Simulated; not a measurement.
# SiC (P6_3mc): modes against biaxial strain in the (0001) plane, that of a and b, part 3 of 4

Aim: how do the optical modes of SiC (P6_3mc) shift and split under this strain?

DFT LDA, scalar-relativistic, plane waves, PAW; PAW set soft_1.

So far, mean high-frequency dielectric constant: step 4 (modes at rest) 7.06.

## Step 5: A member of the series: biaxial strain of +4 % in the (0001) plane, that of a and b

The cell takes a biaxial strain of +4 % in the (0001) plane, that of a and b. The strained lengths are held, while the rest of the cell and the atoms relax.

Input file input.yaml:

```yaml
crystal:
  lattice:
    - [3.1808428965, 0.0, 0.0]
    - [-1.5904214482, 2.7546907538, 0.0]
    - [0.0, 0.0, 9.9520813718]
  atoms:
    - { symbol: C, position: [0.6666666667, 0.3333333333, 0.7488732028] }
    - { symbol: C, position: [0.3333333333, 0.6666666667, 0.2488732028] }
    - { symbol: C, position: [0.0, 0.0, 0.4996872259] }
    - { symbol: C, position: [0.0, 0.0, -0.0003127741] }
    - { symbol: Si, position: [0.6666666667, 0.3333333333, 0.9386411678] }
    - { symbol: Si, position: [0.3333333333, 0.6666666667, 0.4386411678] }
    - { symbol: Si, position: [0.0, 0.0, 0.6887974036] }
    - { symbol: Si, position: [0.0, 0.0, 0.1887974036] }
kpoints:
  mp_grid: { grid: [9, 9, 4] }
hamiltonian:
  xc: lda
  pseudopotentials: { kind: paw, paw: { folder: soft_1 }, xc_functional: pbe }
scf:
  occupations: { method: fixed }
output:
  forces: true
  stress: true
  eigenvalues: true
relax:
  adjacent_minimum: "off"
  f_tol: 0.001
  max_steps: 60
  cell: { stress_tol: 0.01, fix: [a, b, gamma] }
```

Launch:

```
$ dft run input.yaml --threads 8 --pin off --max-ram 16384MiB --backend cpu --events-out ev --progress --plain --runs-dir out
```

Numbers of over 12 decimals in the logs are rounded to 6 here.

The log of the run:

```text
[...]
Crystal: 8 atoms, lattice volume = 87.203 Å³
Basis set: ecut = 420 eV, 1713 PW (Γ)
Bands: 24, of which v1, the nominal top of the filled ones, is band 16 counted from 1 (15 counted from 0)
Symmetry: 12 space group operations
[...]
k-points: 36 of 324 (time reversal used)
[...]
- [3.3529698521673954e-19, 0, 9.933961]
  atoms:
    - { symbol: C, position: [0.666667, 0.333333, 0.748624] }
    - { symbol: C, position: [0.333333, 0.666667, 0.248624] }
    - { symbol: C, position: [0, 0, 0.499497] }
    - { symbol: C, position: [0, 0, -0.000502761] }
    - { symbol: Si, position: [0.666667, 0.333333, 0.938844] }
    - { symbol: Si, position: [0.333333, 0.666667, 0.438844] }
    - { symbol: Si, position: [0, 0, 0.689034] }
    - { symbol: Si, position: [0, 0, 0.189034] }
[key lines of the parts left out:]
SCF converged after 6 iterations
Free energy (F): -3408.370980 eV
Fermi energy:    8.888095 eV
P = ⅓ Tr σ = -13.9767 GPa (-139.767 kbar)
```

It took 9.2 s on 8 threads of Arm Neoverse N1, shared host; peak memory 0.43 GiB; 66 s of CPU time.

The steps of the relaxation:

```tsv
step	energy less that of the first step (eV)	largest force component (eV/Å)	pressure (GPa)	volume (Å³)
1	0.0000	0.0644	-14.26	87.20
2	-0.0010	0.0231	-13.92	87.03
3	-0.0010	0.0125	-13.93	87.03
4	-0.0010	0.0004	-13.97	87.04
5*	-0.0008	0.0004	-13.98	87.04
```

Relaxation steps marked * repeat the geometry before them on a plane-wave basis chosen anew for their cell, so energy and pressure can jump there.

Forces are held to the 12 operations that the run works with; a distortion that breaks them can't arise in this run.

```tsv
conventional cell, symmetrised	before	after	change
a (Å)	3.181	3.181	+0.0 %
b (Å)	3.181	3.181	+0.0 %
c (Å)	9.952	9.934	-0.2 %
volume (Å³/atom)	10.90	10.88	-0.2 %
```

This step gave:

```yaml
pressure: -13.98 GPa
gap_on_the_k_mesh: 1.860 eV
volume_per_atom: 10.88 Å³
```

The largest force component left is 0.36 meV/Å.

## Step 6: Zone-centre modes of the member: biaxial strain of +4 % in the (0001) plane, that of a and b

The zone-centre modes follow for biaxial strain of +4 % in the (0001) plane, that of a and b, with the response to a field.

Input file input.yaml:

```yaml
crystal:
  lattice:
    - [3.1808428965, 0.0, 0.0]
    - [-1.5904214482, 2.7546907538, 0.0]
    - [0.0, 0.0, 9.9339608513]
  atoms:
    - { symbol: C, position: [0.6666666667, 0.3333333333, 0.748623654] }
    - { symbol: C, position: [0.3333333333, 0.6666666667, 0.248623654] }
    - { symbol: C, position: [0.0, 0.0, 0.499497239] }
    - { symbol: C, position: [0.0, 0.0, -0.000502761] }
    - { symbol: Si, position: [0.6666666667, 0.3333333333, 0.9388444721] }
    - { symbol: Si, position: [0.3333333333, 0.6666666667, 0.4388444721] }
    - { symbol: Si, position: [0.0, 0.0, 0.6890336351] }
    - { symbol: Si, position: [0.0, 0.0, 0.1890336351] }
kpoints:
  mp_grid: { grid: [9, 9, 4] }
hamiltonian:
  xc: lda
  pseudopotentials: { kind: paw, paw: { folder: soft_1 }, xc_functional: pbe }
scf:
  occupations: { method: fixed }
output:
  eigenvalues: true
phonons:
  method: dfpt
  dielectric: true
  rigid_motions: translations
```

The log of the run:

```text
[...]
Crystal: 8 atoms, lattice volume = 87.044 Å³
Basis set: ecut = 420 eV, 1713 PW (Γ), exchange–correlation on 48×48×144 points (8 copies of the dense FFT grid, shifted against one another)
Bands: 24, of which v1, the nominal top of the filled ones, is band 16 counted from 1 (15 counted from 0)
Symmetry: 12 space group operations
k-points: 95 of 324 (irreducible under 2 space group operations, time reversal used)
[...]
SCF iter   1: F=—  HF=-3414.000488 eV  |F-HF|=—  |Δ(HF+E_count)|=         —  Δρ=1.28e-1  dr2=1.78e1  ethr=3.10e-3  ⟨swp⟩=4.9  Hψ=10546  notcnv=0  defer=538
[...]
SCF iter  10: F=-3408.370982 eV  HF=-3408.370982 eV  |F-HF|=1.91e-11  |Δ(HF+E_count)|=   1.40e-9  Δρ=4.10e-7  dr2=6.92e-11  ethr=1.00e-12  ⟨swp⟩=15.0  Hψ=19698  notcnv=0
SCF 1 converged in 10 iterations: F = -3408.370982 eV  dr2 = 6.92e-11
[...]
Bands: 17, of which v1, the nominal top of the filled ones, is band 16 counted from 1 (15 counted from 0)
k-points: 60 of 400 (irreducible under 4 space group operations, time reversal used)
[...]
Eigensolver: Dense (60 Hₖ)
SCF iter   1: F=—  HF=-3408.361333 eV  |F-HF|=—  |Δ(HF+E_count)|=         —  Δρ=1.21e-4  dr2=2.96e-6  ethr=1.00e-1
[...]
SCF iter   3: F=-3408.361333 eV  HF=-3408.361333 eV  |F-HF|=4.27e-8  |Δ(HF+E_count)|=   2.70e-7  Δρ=5.99e-6  dr2=5.12e-8  ethr=2.06e-9
SCF 1 converged in 3 iterations: F = -3408.361333 eV  dr2 = 5.12e-8
[...]
SCF converged after 10 iterations
Free energy (F): -3408.370982 eV
[...]
Internal energy: -3408.370982 eV  (E = F + TS)
E sigma→0 (E₀):  -3408.370982 eV
Fermi energy:    8.888097 eV
[...]
--- Band table (eV; the first three rows and the last of 95) ---
  k-point 0: bands = [... 12 lower, 7.9071, 8.5858, 8.5858, 8.8881, 12.6067, 13.2655, 13.9964, 14.3270, ... 4 higher]
  k-point 1: bands = [... 12 lower, 8.1012, 8.5085, 8.5196, 8.5196, 12.6669, 13.0944, 14.1934, 14.4188, ... 4 higher]
  k-point 2: bands = [... 12 lower, 8.3417, 8.3417, 8.3417, 8.3417, 12.8407, 12.8407, 14.4372, 14.4372, ... 4 higher]
  k-point 94: bands = [... 12 lower, 5.6530, 5.6530, 7.4921, 7.4921, 12.9596, 12.9596, 14.2278, 14.2278, ... 4 higher]
[...]
ASR residual: 2.018e-4 → 0.000e0 eV/Å²; symmetrization residual: 2.261e-6 eV/Å²
[...]
ε∞ (high-frequency dielectric tensor):
        7.296074     0.000000     0.000000
       -0.000000     7.296074     0.000000
        0.000000     0.000000     7.215400
  ε⁰ (static dielectric tensor: ions relaxed, cell fixed):
       11.054983     0.000000     0.000000
       -0.000000    11.054983     0.000000
        0.000000     0.000000    10.764712
  ε⁰ − ε∞ (ionic part):
        3.758910     0.000000     0.000000
        0.000000     3.758910     0.000000
        0.000000     0.000000     3.549312
[...]
Born effective charges Z* (e; rows j = field, columns β = displacement):
    site 0:
        -2.70430   -0.00000   -0.00000
         0.00000   -2.70430   -0.00000
         0.00000   -0.00000   -2.71493
    site 1:
        -2.70430   -0.00000    0.00000
         0.00000   -2.70430   -0.00000
        -0.00000   -0.00000   -2.71493
    site 2:
        -2.64170    0.00000    0.00000
         0.00000   -2.64170    0.00000
        -0.00000   -0.00000   -2.80479
    site 3:
        -2.64170   -0.00000   -0.00000
        -0.00000   -2.64170   -0.00000
         0.00000    0.00000   -2.80479
    site 4:
         2.66842    0.00000    0.00000
        -0.00000    2.66842    0.00000
        -0.00000   -0.00000    2.57486
    site 5:
         2.66842    0.00000    0.00000
        -0.00000    2.66842    0.00000
         0.00000    0.00000    2.57486
    site 6:
         2.67758    0.00000    0.00000
        -0.00000    2.67758    0.00000
        -0.00000    0.00000    2.94486
    site 7:
         2.67758    0.00000   -0.00000
        -0.00000    2.67758    0.00000
         0.00000    0.00000    2.94486
  Z* charge neutrality: 8.813e-3 e pre-enforcement
[...]
optical modes at Γ without the LO–TO term, one row a degenerate level:
      ω (cm⁻¹)  modes    IR ((D/Å)²/amu)
        190.99      2             0.0000
        200.04      2             0.0000
        259.11      2             0.0068
        387.20      1             0.0000
        397.41      1             0.0000
        584.49      1             0.3186
        685.66      2             0.4429
[...]
optical modes at Γ + LO–TO along q̂ = [1.0000, 0.0000, 0.0000]:
      ω (cm⁻¹)  modes    IR ((D/Å)²/amu)
[...]
optical modes at Γ + LO–TO along q̂ = [0.0000, 1.0000, 0.0000]:
      ω (cm⁻¹)  modes    IR ((D/Å)²/amu)
[...]
optical modes at Γ + LO–TO along q̂ = [0.0000, 0.0000, 1.0000]:
      ω (cm⁻¹)  modes    IR ((D/Å)²/amu)
[...]
259.11      2             0.0068
        387.20      1             0.0000
        397.41      1             0.0000
        584.92      1             0.0661
        685.66      2             0.4429
        693.41      2             0.0000
        704.85      2             0.0000
        714.99      2           156.3124
        809.61      1             0.0630
        879.79      1             0.0000
        889.78      1             0.0000
        929.02      1            83.5483
```

Run time: 69 s. Hardware: 8 threads; peak memory 1.1 GiB.

This step gave:

* sum-rule residual before enforcement: 2.02e-4 eV/Å²
* miss of the charge sum rule: 0.008813 e
* estimated error of the dielectric tensor: 0.02625
* estimated error of the Born charges: 0.01583 e
* highest optical mode at the zone centre (no LO-TO term): 889.8 cm⁻¹
* lowest optical zone-centre mode: 191.0 cm⁻¹
* mean high-frequency dielectric constant: 7.269
* largest Born charge (third of the trace): 2.767 e
* mean static dielectric constant: 10.96
* top of the zone-centre spectrum with the field: 929.0 cm⁻¹

Without the LO-TO term. Patterns of degenerate modes are one choice out of their space. The modes at Γ (shares of kinetic energy by element, %):

```tsv
mode	frequency (cm⁻¹)	symmetry	C %	Si %
1	0.0	acoustic	30	70
2	0.0	acoustic	30	70
3	0.0	acoustic	30	70
4	191.0	E2	27	73
5	191.0	E2	27	73
6	200.0	E2	27	73
7	200.0	E2	27	73
8	259.1	E1	25	75
9	259.1	E1	25	75
10	387.2	B1	24	76
11	397.4	B1	24	76
12	584.5	A1	0	100
13	685.7	E1	75	25
14	685.7	E1	75	25
15	693.4	E2	72	28
16	693.4	E2	72	28
17	704.9	E2	74	26
18	704.9	E2	74	26
19	715.0	E1	70	30
20	715.0	E1	70	30
21	760.8	A1	70	30
22	810.0	A1	100	0
23	879.8	B1	76	24
24	889.8	B1	76	24
```

Transverse modes. Infrared lines, with heights relative to the strongest:

```tsv
position (cm⁻¹)	label	relative intensity
191	E2	0.0
200	E2	0.0
259	E1	0.0
387	B1	0.0
397	B1	0.0
584	A1	0.2
686	E1	0.3
693	E2	0.0
705	E2	0.0
715	E1	100
761	A1	53
810	A1	0.3
880	B1	0.0
890	B1	0.0
```

Without the LO-TO term the lowest optical mode is real, 191 cm⁻¹, and the highest lies at 889.8 cm⁻¹.

For the mean high-frequency dielectric constant, step 4 gave 7.06; this run, with strain 4 %, gives 7.27 (+3 %).

## Step 7: A member of the series: biaxial strain of -4 % in the (0001) plane, that of a and b

The cell takes a biaxial strain of -4 % in the (0001) plane, that of a and b. The strained lengths are held, while the rest of the cell and the atoms relax.

Input file input.yaml:

```yaml
crystal:
  lattice:
    - [2.9361626736, 0.0, 0.0]
    - [-1.4680813368, 2.542791465, 0.0]
    - [0.0, 0.0, 10.0811377809]
  atoms:
    - { symbol: C, position: [0.6666666667, 0.3333333333, 0.7510159359] }
    - { symbol: C, position: [0.3333333333, 0.6666666667, 0.2510159359] }
    - { symbol: C, position: [0.0, 0.0, 0.5015091404] }
    - { symbol: C, position: [0.0, 0.0, 0.0015091404] }
    - { symbol: Si, position: [0.6666666667, 0.3333333333, 0.936750765] }
    - { symbol: Si, position: [0.3333333333, 0.6666666667, 0.436750765] }
    - { symbol: Si, position: [0.0, 0.0, 0.6867231586] }
    - { symbol: Si, position: [0.0, 0.0, 0.1867231586] }
kpoints:
  mp_grid: { grid: [9, 9, 4] }
hamiltonian:
  xc: lda
  pseudopotentials: { kind: paw, paw: { folder: soft_1 }, xc_functional: pbe }
scf:
  occupations: { method: fixed }
output:
  forces: true
  stress: true
  eigenvalues: true
relax:
  adjacent_minimum: "off"
  f_tol: 0.001
  max_steps: 60
  cell: { stress_tol: 0.01, fix: [a, b, gamma] }
```

The log of the run:

```text
[...]
Crystal: 8 atoms, lattice volume = 75.266 Å³
Basis set: ecut = 420 eV, 1437 PW (Γ)
Bands: 24, of which v1, the nominal top of the filled ones, is band 16 counted from 1 (15 counted from 0)
Symmetry: 12 space group operations
[...]
k-points: 36 of 324 (time reversal used)
[...]
- [-1.468081, 2.542791, 0]
    - [0, 0, 10.106269]
  atoms:
    - { symbol: C, position: [0.666667, 0.333333, 0.751478] }
    - { symbol: C, position: [0.333333, 0.666667, 0.251478] }
    - { symbol: C, position: [0, 0, 0.501931] }
    - { symbol: C, position: [0, 0, 0.00193121] }
    - { symbol: Si, position: [0.666667, 0.333333, 0.936321] }
    - { symbol: Si, position: [0.333333, 0.666667, 0.436321] }
    - { symbol: Si, position: [0, 0, 0.686268] }
    - { symbol: Si, position: [0, 0, 0.186268] }
[key lines of the parts left out:]
SCF converged after 5 iterations
Free energy (F): -3408.282406 eV
Fermi energy:    10.732028 eV
P = ⅓ Tr σ = 19.3911 GPa (193.911 kbar)
```

It took 12 s on 8 threads; peak memory 0.4 GiB.

Step by step:

```tsv
step	energy less that of the first step (eV)	largest force component (eV/Å)	pressure (GPa)	volume (Å³)
1	0.0000	0.1694	20.28	75.27
2	-0.0024	0.1014	19.58	75.43
3	-0.0033	0.0020	19.38	75.45
4	-0.0033	0.0007	19.39	75.45
5*	-0.0036	0.0006	19.40	75.45
6	-0.0036	0.0002	19.39	75.45
7*	-0.0036	0.0002	19.39	75.45
```

Relaxation steps marked * repeat the geometry before them on a plane-wave basis chosen anew for their cell, so energy and pressure can jump there.

The run keeps the 12 symmetry operations that it works with, so distortions that break them were not tested.

```tsv
conventional cell, symmetrised	before	after	change
a (Å)	2.936	2.936	-0.0 %
b (Å)	2.936	2.936	-0.0 %
c (Å)	10.081	10.106	+0.2 %
volume (Å³/atom)	9.41	9.43	+0.2 %
```

Final coordinates:

```cif
data_structure
_symmetry_space_group_name_H-M 'P 1'
_symmetry_Int_Tables_number 1
_cell_length_a 2.9362
_cell_length_b 2.9362
_cell_length_c 10.1063
_cell_angle_alpha 90.000
_cell_angle_beta 90.000
_cell_angle_gamma 120.000
_cell_volume 75.45
loop_
_atom_site_label
_atom_site_type_symbol
_atom_site_fract_x
_atom_site_fract_y
_atom_site_fract_z
_atom_site_occupancy
C1 C 0.66667 0.33333 0.75148 1
C2 C 0.33333 0.66667 0.25148 1
C3 C 0.00000 0.00000 0.50193 1
C4 C 0.00000 0.00000 0.00193 1
Si5 Si 0.66667 0.33333 0.93632 1
Si6 Si 0.33333 0.66667 0.43632 1
Si7 Si 0.00000 0.00000 0.68627 1
Si8 Si 0.00000 0.00000 0.18627 1
```

This step gave:

```yaml
pressure: 19.39 GPa
gap_on_the_k_mesh: 1.912 eV
volume_per_atom: 9.432 Å³
```

The largest force component left is 0.15 meV/Å.

(Part 3 of 4 ends here.)

[Logs are printed without paths, hosts, clocks, repeated set-up lines and the standing remarks that a program may print on its own settings, such as how far it seeks lower states.]

[Hosts, paths, dates, database ids (printed as entryN), source tags and the programs' standing remarks are cut or masked in the printed files.]
